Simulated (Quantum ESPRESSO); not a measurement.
# C (diamond type): gap and tunnelling decay against the lattice constant, part 2 of 4

How does squeezing or stretching C (diamond type) change its quality as a tunnel barrier?

Quantum ESPRESSO 7.5; plane-wave DFT, PBE, GBRV ultrasoft pseudopotentials.

So far: Set-up; SCF with pw.x, a = 3.356 Å.

## Step 3: Complex bands with pwcond.x, a = 3.356 Å

Level of this step: complex band structure by pwcond; plane-wave DFT, PBE, GBRV ultrasoft pseudopotentials (Quantum ESPRESSO).

ikind = 0 solves one period of the crystal for all kz, real and complex, at each energy and k across. ewind and epsproj trim the two-dimensional plane-wave basis; nz1 sets the subslabs.

Input file a0.cbs.in:

```
&inputcond
  outdir = './out'
  prefixl = 'a0.scf'
  band_file = 'a0.cbs'
  ikind = 0
  ewind = 4.0
  epsproj = 1e-05
  nz1 = 7
  energy0 = 6.45
  denergy = -0.15
/
3
  0.00000000 0.00000000 1.00000000
  0.50000000 0.00000000 1.00000000
  0.50000000 0.50000000 1.00000000
51
```

Started as:

```bash
> OMP_NUM_THREADS=1 mpirun -n 4 pwcond.x -in a0.cbs.in > a0.cbs.out
```

What it wrote:

```text
[banner, memory and clock lines left out]
Program PWCOND v.7.5 starts

          URL

     ./out/a0.scf.save/

     IMPORTANT: XC functional enforced from input :
     Exchange-correlation= PBE
                           (   1   4   3   4   0   0   0)
     Any further DFT definition will be discarded
     Please, verify this is what you really want

     Reading collected, re-writing distributed wavefunctions

===== INPUT FILE containing the left lead =====

     GEOMETRY:

     lattice parameter (alat)  =       4.4844  a.u.
     the volume                =     127.5359 (a.u.)^3
     the cross section         =      20.1100 (a.u.)^2
     l of the unit cell        =       1.4142 (alat)
     number of atoms/cell      =            4
     number of atomic types    =            1

     crystal axes: (cart. coord. in units of alat)
               a(1) = (  1.0000  0.0000  0.0000 )
               a(2) = (  0.0000  1.0000  0.0000 )
               a(3) = (  0.0000  0.0000  1.4142 )

   Cartesian axes

     site n.     atom                  positions (alat units)
          1        C      tau(  1)=(  0.0000  0.0000  1.4142  )
          2        C      tau(  2)=(  0.5000  0.0000  0.3536  )
          3        C      tau(  3)=(  0.5000  0.5000  0.7071  )
          4        C      tau(  4)=(  0.0000  0.5000  1.0607  )

     nr1s                      =           20
     nr2s                      =           20
     nr3s                      =           25
     nr1sx                     =           20
     nr2sx                     =           20
     nr3sx                     =           25
     nr1                       =           24
     nr2                       =           24
     nr3                       =           30
     nr1x                      =           24
     nr2x                      =           24
     nr3x                      =           30

 _______________________________
  Radii of nonlocal spheres:

     type       ibeta     ang. mom.          radius (alat units)
       C          1         0                    0.2938
       C          2         0                    0.2938
       C          3         1                    0.2938
       C          4         1                    0.2938
----- General information -----

----- Complex band structure calculation -----

     nrx                       =           20
     nry                       =           20
     nz1                       =            7

     energy0               =         6.5E+00
     denergy               =        -1.5E-01
     nenergy               =         51
     ecut2d                =         4.0E+01
     ewind                 =         4.0E+00
     epsproj               =         1.0E-05

     number of k_|| points=    3
                       cryst. coord.
        k(    1) = (   0.0000000   0.0000000), wk =   0.3333333
        k(    2) = (   0.5000000   0.0000000), wk =   0.3333333
        k(    3) = (   0.5000000   0.5000000), wk =   0.3333333
----- Information about left lead -----

     nocros                   =            8
     noins                    =           24
     norb                     =           40
     norbf                    =           40
     nrz                      =           25

      iorb      type   ibeta   ang. mom.   m       position (alat)
        1        1       1        0        1   taunew(   1)=(  0.0000  0.0000  0.0000)
        2        1       2        0        1   taunew(   2)=(  0.0000  0.0000  0.0000)
        3        1       3        1        1   taunew(   3)=(  0.0000  0.0000  0.0000)
        4        1       3        1        2   taunew(   4)=(  0.0000  0.0000  0.0000)
        5        1       3        1        3   taunew(   5)=(  0.0000  0.0000  0.0000)
        6        1       4        1        1   taunew(   6)=(  0.0000  0.0000  0.0000)
        7        1       4        1        2   taunew(   7)=(  0.0000  0.0000  0.0000)
        8        1       4        1        3   taunew(   8)=(  0.0000  0.0000  0.0000)
        9        1       1        0        1   taunew(   9)=(  0.5000  0.0000  0.3536)
       10        1       2        0        1   taunew(  10)=(  0.5000  0.0000  0.3536)
       11        1       3        1        1   taunew(  11)=(  0.5000  0.0000  0.3536)
       12        1       3        1        2   taunew(  12)=(  0.5000  0.0000  0.3536)
       13        1       3        1        3   taunew(  13)=(  0.5000  0.0000  0.3536)
       14        1       4        1        1   taunew(  14)=(  0.5000  0.0000  0.3536)
       15        1       4        1        2   taunew(  15)=(  0.5000  0.0000  0.3536)
       16        1       4        1        3   taunew(  16)=(  0.5000  0.0000  0.3536)
       17        1       1        0        1   taunew(  17)=(  0.5000  0.5000  0.7071)
       18        1       2        0        1   taunew(  18)=(  0.5000  0.5000  0.7071)
       19        1       3        1        1   taunew(  19)=(  0.5000  0.5000  0.7071)
       20        1       3        1        2   taunew(  20)=(  0.5000  0.5000  0.7071)
       21        1       3        1        3   taunew(  21)=(  0.5000  0.5000  0.7071)
       22        1       4        1        1   taunew(  22)=(  0.5000  0.5000  0.7071)
       23        1       4        1        2   taunew(  23)=(  0.5000  0.5000  0.7071)
       24        1       4        1        3   taunew(  24)=(  0.5000  0.5000  0.7071)
       25        1       1        0        1   taunew(  25)=(  0.0000  0.5000  1.0607)
       26        1       2        0        1   taunew(  26)=(  0.0000  0.5000  1.0607)
       27        1       3        1        1   taunew(  27)=(  0.0000  0.5000  1.0607)
       28        1       3        1        2   taunew(  28)=(  0.0000  0.5000  1.0607)
       29        1       3        1        3   taunew(  29)=(  0.0000  0.5000  1.0607)
       30        1       4        1        1   taunew(  30)=(  0.0000  0.5000  1.0607)
       31        1       4        1        2   taunew(  31)=(  0.0000  0.5000  1.0607)
       32        1       4        1        3   taunew(  32)=(  0.0000  0.5000  1.0607)
       33        1       1        0        1   taunew(  33)=(  0.0000  0.0000  1.4142)
       34        1       2        0        1   taunew(  34)=(  0.0000  0.0000  1.4142)
       35        1       3        1        1   taunew(  35)=(  0.0000  0.0000  1.4142)
       36        1       3        1        2   taunew(  36)=(  0.0000  0.0000  1.4142)
       37        1       3        1        3   taunew(  37)=(  0.0000  0.0000  1.4142)
       38        1       4        1        1   taunew(  38)=(  0.0000  0.0000  1.4142)
       39        1       4        1        2   taunew(  39)=(  0.0000  0.0000  1.4142)
       40        1       4        1        3   taunew(  40)=(  0.0000  0.0000  1.4142)
    k slab    z(k)  z(k+1)     crossing(iorb=1,norb)
    1   0.0000 0.0566 0.0566   1111111100000000000000000000000000000000
    2   0.0566 0.1131 0.0566   1111111111111111000000000000000000000000
    3   0.1131 0.1697 0.0566   1111111111111111000000000000000000000000
    4   0.1697 0.2263 0.0566   1111111111111111000000000000000000000000
    5   0.2263 0.2828 0.0566   1111111111111111000000000000000000000000
    6   0.2828 0.3394 0.0566   1111111111111111000000000000000000000000
    7   0.3394 0.3960 0.0566   0000000011111111000000000000000000000000
    8   0.3960 0.4525 0.0566   0000000011111111111111110000000000000000
    9   0.4525 0.5091 0.0566   0000000011111111111111110000000000000000
   10   0.5091 0.5657 0.0566   0000000011111111111111110000000000000000
   11   0.5657 0.6223 0.0566   0000000011111111111111110000000000000000
   12   0.6223 0.6788 0.0566   0000000011111111111111110000000000000000
   13   0.6788 0.7354 0.0566   0000000000000000111111110000000000000000
   14   0.7354 0.7920 0.0566   0000000000000000111111111111111100000000
   15   0.7920 0.8485 0.0566   0000000000000000111111111111111100000000
   16   0.8485 0.9051 0.0566   0000000000000000111111111111111100000000
   17   0.9051 0.9617 0.0566   0000000000000000111111111111111100000000
   18   0.9617 1.0182 0.0566   0000000000000000111111111111111100000000
   19   1.0182 1.0748 0.0566   0000000000000000000000001111111100000000
   20   1.0748 1.1314 0.0566   0000000000000000000000001111111111111111
   21   1.1314 1.1879 0.0566   0000000000000000000000001111111111111111
   22   1.1879 1.2445 0.0566   0000000000000000000000001111111111111111
   23   1.2445 1.3011 0.0566   0000000000000000000000001111111111111111
   24   1.3011 1.3576 0.0566   0000000000000000000000001111111111111111
   25   1.3576 1.4142 0.0566   0000000000000000000000000000000011111111
 ngper, shell number =           69          13
 ngper, n2d =           69          61
---  E-Ef =    6.4500000  k =    0.0000000   0.0000000
---  ie =          1  ik =          1
 Nchannels of the left tip =            3
 Right moving states:
   k1(2pi/a)   k2(2pi/a)   E-Ef (eV)
   0.0784552   0.0000000   6.4500000
   0.0788372   0.0000000   6.4500000
   0.1797471   0.0000000   6.4500000
 Left moving states:
   k1(2pi/a)   k2(2pi/a)   E-Ef (eV)
  -0.0784552  -0.0000000   6.4500000
  -0.0788372  -0.0000000   6.4500000
  -0.1797471   0.0000000   6.4500000

---  E-Ef =    6.3000000  k =    0.0000000   0.0000000
---  ie =          2  ik =          1
 Nchannels of the left tip =            3
 Right moving states:
   k1(2pi/a)   k2(2pi/a)   E-Ef (eV)
   0.0588999   0.0000000   6.3000000
   0.0593820   0.0000000   6.3000000
   0.1639191   0.0000000   6.3000000
 Left moving states:
   k1(2pi/a)   k2(2pi/a)   E-Ef (eV)
  -0.0588999  -0.0000000   6.3000000
  -0.0593820  -0.0000000   6.3000000
  -0.1639191   0.0000000   6.3000000
[... further energies and points left out ...]
---  E-Ef =   -0.9000000  k =    0.5000000   0.5000000
---  ie =         50  ik =          3
 Nchannels of the left tip =            0
 Right moving states:
   k1(2pi/a)   k2(2pi/a)   E-Ef (eV)
 Left moving states:
   k1(2pi/a)   k2(2pi/a)   E-Ef (eV)

---  E-Ef =   -1.0500000  k =    0.5000000   0.5000000
---  ie =         51  ik =          3
 Nchannels of the left tip =            0
 Right moving states:
   k1(2pi/a)   k2(2pi/a)   E-Ef (eV)
 Left moving states:
   k1(2pi/a)   k2(2pi/a)   E-Ef (eV)

Note: The following floating-point exceptions are signalling: IEEE_UNDERFLOW_FLAG IEEE_DENORMAL
Note: The following floating-point exceptions are signalling: IEEE_UNDERFLOW_FLAG IEEE_DENORMAL
Note: The following floating-point exceptions are signalling: IEEE_UNDERFLOW_FLAG IEEE_DENORMAL
Note: The following floating-point exceptions are signalling: IEEE_UNDERFLOW_FLAG IEEE_DENORMAL
```

Elapsed: 18 s, on 4 MPI ranks of Intel Xeon at 2.70GHz, shared host; peak memory 0.2 GiB.

Read from the output:

* peak of the smallest κ at the zone centre: 0.308 Å⁻¹
* energy of the peak at the zone centre: 2.85 eV

K across = (0, 0) in the cell's reciprocal vectors; values within 0.0025 1/Å of each other count once, columns are sorted by size at each energy, a dash where no further value was kept. Im kz of the slowest decaying states against energy, zero at the highest filled level of the SCF mesh:

| energy (eV) | decay 1 (Å⁻¹) | decay 2 (Å⁻¹) | decay 3 (Å⁻¹) |
| --- | --- | --- | --- |
| -1.05 | 1.53 | 2.42 | 2.81 |
| -0.75 | 1.49 | 2.41 | 2.79 |
| -0.30 | 1.43 | 2.38 | 2.77 |
| 0.00 | 0.012 | 0.019 | 0.039 |
| 0.45 | 0.169 | 0.264 | 1.31 |
| 0.75 | 0.21 | 0.337 | 1.27 |
| 1.05 | 0.24 | 0.395 | 1.22 |
| 1.50 | 0.272 | 0.465 | 1.14 |
| 1.80 | 0.286 | 0.505 | 1.08 |
| 2.10 | 0.297 | 0.541 | 1.03 |
| 2.55 | 0.306 | 0.588 | 0.933 |
| 2.85 | 0.308 | 0.615 | 0.865 |
| 3.30 | 0.306 | 0.652 | 0.749 |
| 3.60 | 0.3 | 0.659 | 0.674 |
| 3.90 | 0.292 | 0.552 | 0.694 |
| 4.35 | 0.274 | 0.322 | 0.721 |
| 4.65 | 0.256 | 0.737 | 2.11 |
| 4.95 | 0.235 | 0.751 | 2.09 |
| 5.40 | 0.19 | 0.771 | 2.07 |
| 5.70 | 0.147 | 0.782 | 2.05 |
| 6.15 | 0.172 | 0.797 | 2.02 |
| 6.45 | 0.397 | 0.805 | 2.01 |

K across = (1/2, 0) in the cell's reciprocal vectors; values within 0.0025 1/Å of each other count once, columns are sorted by size at each energy, a dash where no further value was kept. The Im kz of the slowest decaying states by energy, zero at the highest filled level of the SCF mesh:

| energy (eV) | decay 1 (Å⁻¹) | decay 2 (Å⁻¹) | decay 3 (Å⁻¹) |
| --- | --- | --- | --- |
| -1.05 | 0.426 | 0.908 | 2.10 |
| -0.75 | 0.449 | 0.923 | 2.06 |
| -0.60 | 0.459 | 0.929 | 2.05 |
| -0.30 | 0.478 | 0.938 | 2.01 |
| 0.00 | 0.495 | 0.945 | 1.98 |
| 0.30 | 0.511 | 0.948 | 1.94 |
| 0.45 | 0.518 | 0.949 | 1.93 |
| 0.75 | 0.531 | 0.95 | 1.89 |
| 1.05 | 0.544 | 0.948 | 1.86 |
| 1.35 | 0.554 | 0.945 | 1.82 |
| 1.50 | 0.56 | 0.943 | 1.80 |
| 1.80 | 0.569 | 0.937 | 1.77 |
| 2.10 | 0.577 | 0.93 | 1.73 |
| 2.25 | 0.581 | 0.926 | 1.71 |
| 2.55 | 0.588 | 0.917 | 1.67 |
| 2.85 | 0.594 | 0.907 | 1.63 |
| 3.15 | 0.599 | 0.895 | 1.59 |
| 3.30 | 0.601 | 0.889 | 1.57 |
| 3.60 | 0.604 | 0.875 | 1.53 |
| 3.90 | 0.607 | 0.86 | 1.49 |
| 4.05 | 0.608 | 0.853 | 1.47 |
| 4.35 | 0.609 | 0.836 | 1.42 |
| 4.65 | 0.609 | 0.818 | 1.38 |
| 4.95 | 0.608 | 0.798 | 1.33 |
| 5.10 | 0.607 | 0.788 | 1.31 |
| 5.40 | 0.605 | 0.766 | 1.26 |
| 5.70 | 0.601 | 0.743 | 1.21 |
| 6.00 | 0.596 | 0.717 | 1.16 |
| 6.15 | 0.592 | 0.704 | 1.13 |
| 6.45 | 0.585 | 0.675 | 1.07 |

K across = (1/2, 1/2) in the cell's reciprocal vectors; values within 0.0025 1/Å of each other count once, columns are sorted by size at each energy, a dash where no further value was kept. Table of Im kz of the slowest decaying states by energy, zero at the highest filled level of the SCF mesh:

| energy (eV) | decay 1 (Å⁻¹) | decay 2 (Å⁻¹) | decay 3 (Å⁻¹) |
| --- | --- | --- | --- |
| -1.05 | 0.55 | 3.02 | 3.20 |
| -0.90 | 0.548 | 3.01 | 3.19 |
| -0.60 | 0.543 | 3.00 | 3.18 |
| -0.45 | 0.541 | 2.99 | 3.18 |
| -0.30 | 0.537 | 2.98 | 3.17 |
| 0.00 | 0.53 | 2.97 | 3.16 |
| 0.15 | 0.526 | 2.96 | 3.16 |
| 0.30 | 0.522 | 2.96 | 3.15 |
| 0.60 | 0.513 | 2.94 | 3.14 |
| 0.75 | 0.508 | 2.93 | 3.13 |
| 1.05 | 0.496 | 2.92 | 3.12 |
| 1.20 | 0.49 | 2.91 | 3.12 |
| 1.35 | 0.484 | 2.91 | 3.11 |
| 1.65 | 0.47 | 2.89 | 3.10 |
| 1.80 | 0.463 | 2.88 | 3.10 |
| 1.95 | 0.455 | 2.88 | 3.09 |
| 2.25 | 0.438 | 2.86 | 3.08 |
| 2.40 | 0.429 | 2.85 | 3.07 |
| 2.55 | 0.419 | 2.85 | 3.07 |
| 2.85 | 0.398 | 2.83 | 3.06 |
| 3.00 | 0.387 | 2.82 | 3.05 |
| 3.15 | 0.376 | 2.82 | 3.05 |
| 3.45 | 0.35 | 2.80 | 3.04 |
| 3.60 | 0.336 | 2.79 | 3.03 |
| 3.75 | 0.321 | 2.79 | 3.02 |
| 4.05 | 0.287 | 2.77 | 3.01 |
| 4.20 | 0.268 | 2.76 | 3.01 |
| 4.35 | 0.248 | 2.76 | 3 |
| 4.65 | 0.198 | 2.74 | 2.99 |
| 4.80 | 0.167 | 2.73 | 2.98 |
| 5.10 | 0.067 | 2.72 | 2.97 |
| 5.25 | 2.71 | 2.96 | - |
| 5.40 | 2.7 | 2.96 | - |
| 5.70 | 2.68 | 2.95 | - |
| 5.85 | 2.68 | 2.94 | - |
| 6.00 | 2.67 | 2.94 | - |
| 6.30 | 2.65 | 2.92 | - |
| 6.45 | 2.64 | 2.92 | - |

## Step 4: Ground state, a = 3.409 Å

Input file a1.scf.in:

```
&control
  prefix = 'a1.scf'
  outdir = './out'
  pseudo_dir = './pseudo'
  calculation = 'scf'
  tprnfor = .true.
/
&system
  ibrav = 0
  nat = 4
  ntyp = 1
  ecutwfc = 40
  ecutrho = 200
  occupations = 'fixed'
  nbnd = 12
/
&electrons
  conv_thr = 1e-09
  mixing_beta = 0.6
  electron_maxstep = 120
/
ATOMIC_SPECIES
  C   12.0110  c_pbe_v1.2.uspp.F.UPF
CELL_PARAMETERS angstrom
  2.41052701706494 0.00000000000000 0.00000000000000
  0.00000000000000 2.41052701706494 0.00000000000000
  0.00000000000000 0.00000000000000 3.40900000000000
ATOMIC_POSITIONS crystal
  C   0.000000000000 0.000000000000 0.000000000000
  C   0.500000000000 0.000000000000 0.250000000000
  C   0.500000000000 0.500000000000 0.500000000000
  C   0.000000000000 0.500000000000 0.750000000000
K_POINTS automatic
  10 10 8 0 0 0
```

Started as:

```bash
> OMP_NUM_THREADS=1 mpirun -n 4 pw.x -nk 4 -in a1.scf.in > a1.scf.out
```

What it wrote:

```text
[banner, memory and clock lines left out]
Program PWSCF v.7.5 starts
[...]
Message from routine setup:
[...]
number of electrons       =        16.00
     number of Kohn-Sham states=           12
     kinetic-energy cutoff     =      40.0000  Ry
     charge density cutoff     =     200.0000  Ry
[...]
number of k points=   105
[...]
Dense  grid:     6393 G-vectors     FFT dimensions: (  24,  24,  30)
[...]
Starting wfcs are   16 randomized atomic wfcs
[...]
estimated scf accuracy    <       0.30813239 Ry
[...]
estimated scf accuracy    <       0.02130154 Ry
[...]
estimated scf accuracy    <       0.00015458 Ry
[...]
estimated scf accuracy    <       0.00000513 Ry
[...]
estimated scf accuracy    <       0.00000006 Ry
[...]
estimated scf accuracy    <          6.6E-09 Ry
[...]
highest occupied, lowest unoccupied level (ev):    15.9305   20.3915
!    total energy              =     -45.87441699 Ry
     estimated scf accuracy    <          5.2E-10 Ry
[...]
one-electron contribution =      19.25111901 Ry
     hartree contribution      =       3.59715848 Ry
     xc contribution           =     -15.20655213 Ry
     ewald contribution        =     -53.51614236 Ry
     convergence has been achieved in   7 iterations
[...]
Total force =     0.000002     Total SCF correction =     0.000001
[...]
```

Wall time 3.5 s (4 MPI ranks); peak memory 0.21 GiB; 12 s of CPU time.

Read from the output:

* free energy: -624.1532 eV
* valence top, on the run's zero: 15.93 eV
* conduction bottom, on the run's zero: 20.39 eV
* gap by band count: 4.461 eV

## Step 5: Complex bands with pwcond.x, a = 3.409 Å

a1.cbs.in is the input of step 3 with these lines changed:

```diff
@@ -2,4 +2,4 @@
   outdir = './out'
-  prefixl = 'a0.scf'
-  band_file = 'a0.cbs'
+  prefixl = 'a1.scf'
+  band_file = 'a1.cbs'
   ikind = 0
```

Started as:

```bash
> OMP_NUM_THREADS=1 mpirun -n 4 pwcond.x -in a1.cbs.in > a1.cbs.out
```

What it wrote:

```text
[banner, memory and clock lines left out]
Program PWCOND v.7.5 starts
[citation notice left out]

[...]
./out/a1.scf.save/

     IMPORTANT: XC functional enforced from input :
     Exchange-correlation= PBE
                           (   1   4   3   4   0   0   0)
     Any further DFT definition will be discarded
     Please, verify this is what you really want

     Reading collected, re-writing distributed wavefunctions

===== INPUT FILE containing the left lead =====

     GEOMETRY:

     lattice parameter (alat)  =       4.5552  a.u.
[...]
-0.0787490  -0.0000000   6.3000000
  -0.0789821  -0.0000000   6.3000000
  -0.1743222   0.0000000   6.3000000
[... further energies and points left out ...]
---  E-Ef =   -0.9000000  k =    0.5000000   0.5000000
---  ie =         50  ik =          3
 Nchannels of the left tip =            0
 Right moving states:
   k1(2pi/a)   k2(2pi/a)   E-Ef (eV)
 Left moving states:
   k1(2pi/a)   k2(2pi/a)   E-Ef (eV)

---  E-Ef =   -1.0500000  k =    0.5000000   0.5000000
---  ie =         51  ik =          3
 Nchannels of the left tip =            0
 Right moving states:
   k1(2pi/a)   k2(2pi/a)   E-Ef (eV)
 Left moving states:
   k1(2pi/a)   k2(2pi/a)   E-Ef (eV)

[...]
```

Elapsed: 16 s, on 4 MPI ranks; peak memory 0.21 GiB; 62 s of CPU time.

Read from the output:

* peak of the smallest κ at the zone centre: 0.309 Å⁻¹

## Step 6: SCF with pw.x, a = 3.463 Å

a2.scf.in is the input of step 4 with these lines changed:

```diff
@@ -1,3 +1,3 @@
 &control
-  prefix = 'a1.scf'
+  prefix = 'a2.scf'
   outdir = './out'
@@ -24,5 +24,5 @@
 CELL_PARAMETERS angstrom
-  2.41052701706494 0.00000000000000 0.00000000000000
-  0.00000000000000 2.41052701706494 0.00000000000000
-  0.00000000000000 0.00000000000000 3.40900000000000
+  2.44871078324901 0.00000000000000 0.00000000000000
+  0.00000000000000 2.44871078324901 0.00000000000000
+  0.00000000000000 0.00000000000000 3.46300000000000
 ATOMIC_POSITIONS crystal
```

Started as:

```bash
> OMP_NUM_THREADS=1 mpirun -n 4 pw.x -nk 4 -in a2.scf.in > a2.scf.out
```

What it wrote:

```text
[banner, memory and clock lines left out]
Program PWSCF v.7.5 starts
[...]
Message from routine setup:
[...]
number of electrons       =        16.00
     number of Kohn-Sham states=           12
     kinetic-energy cutoff     =      40.0000  Ry
     charge density cutoff     =     200.0000  Ry
[...]
number of k points=   105
[...]
Dense  grid:     6689 G-vectors     FFT dimensions: (  24,  24,  30)
[...]
Starting wfcs are   16 randomized atomic wfcs
[...]
estimated scf accuracy    <       0.27874712 Ry
[...]
estimated scf accuracy    <       0.01955812 Ry
[...]
estimated scf accuracy    <       0.00016214 Ry
[...]
estimated scf accuracy    <       0.00000475 Ry
[...]
estimated scf accuracy    <       0.00000007 Ry
[...]
estimated scf accuracy    <       0.00000001 Ry
[...]
highest occupied, lowest unoccupied level (ev):    15.0016   19.3518
!    total energy              =     -45.90183939 Ry
     estimated scf accuracy    <          2.4E-10 Ry
[...]
one-electron contribution =      18.13338176 Ry
     hartree contribution      =       3.68832424 Ry
     xc contribution           =     -15.04190255 Ry
     ewald contribution        =     -52.68164284 Ry
     convergence has been achieved in   7 iterations
[...]
Total force =     0.000003     Total SCF correction =     0.000001
[...]
```

Wall time 3.8 s (4 MPI ranks); peak memory 0.2 GiB; 13 s of CPU time.

This step gave:

```
free energy                          : -624.5263 eV
valence top, on the run's zero       : 15.00 eV
conduction bottom, on the run's zero : 19.35 eV
gap by band count                    : 4.350 eV
```

The run needed 7 iterations to bring the estimated error under 1e-09 Ry.

[end of part 2 of 4]

[Logs are printed without paths, hosts, clocks, repeated set-up lines and the standing remarks that a program may print on its own settings, such as how far it seeks lower states.]

[Hosts, paths, dates, database ids (printed as entryN), source tags and the programs' standing remarks are cut or masked in the printed files.]

[Maps of the electrostatic potential energy from the unnamed code leave out the sawtooth potential of an applied field or a dipole correction, so their vacuum need not be flat; planar profiles and work functions include it.]
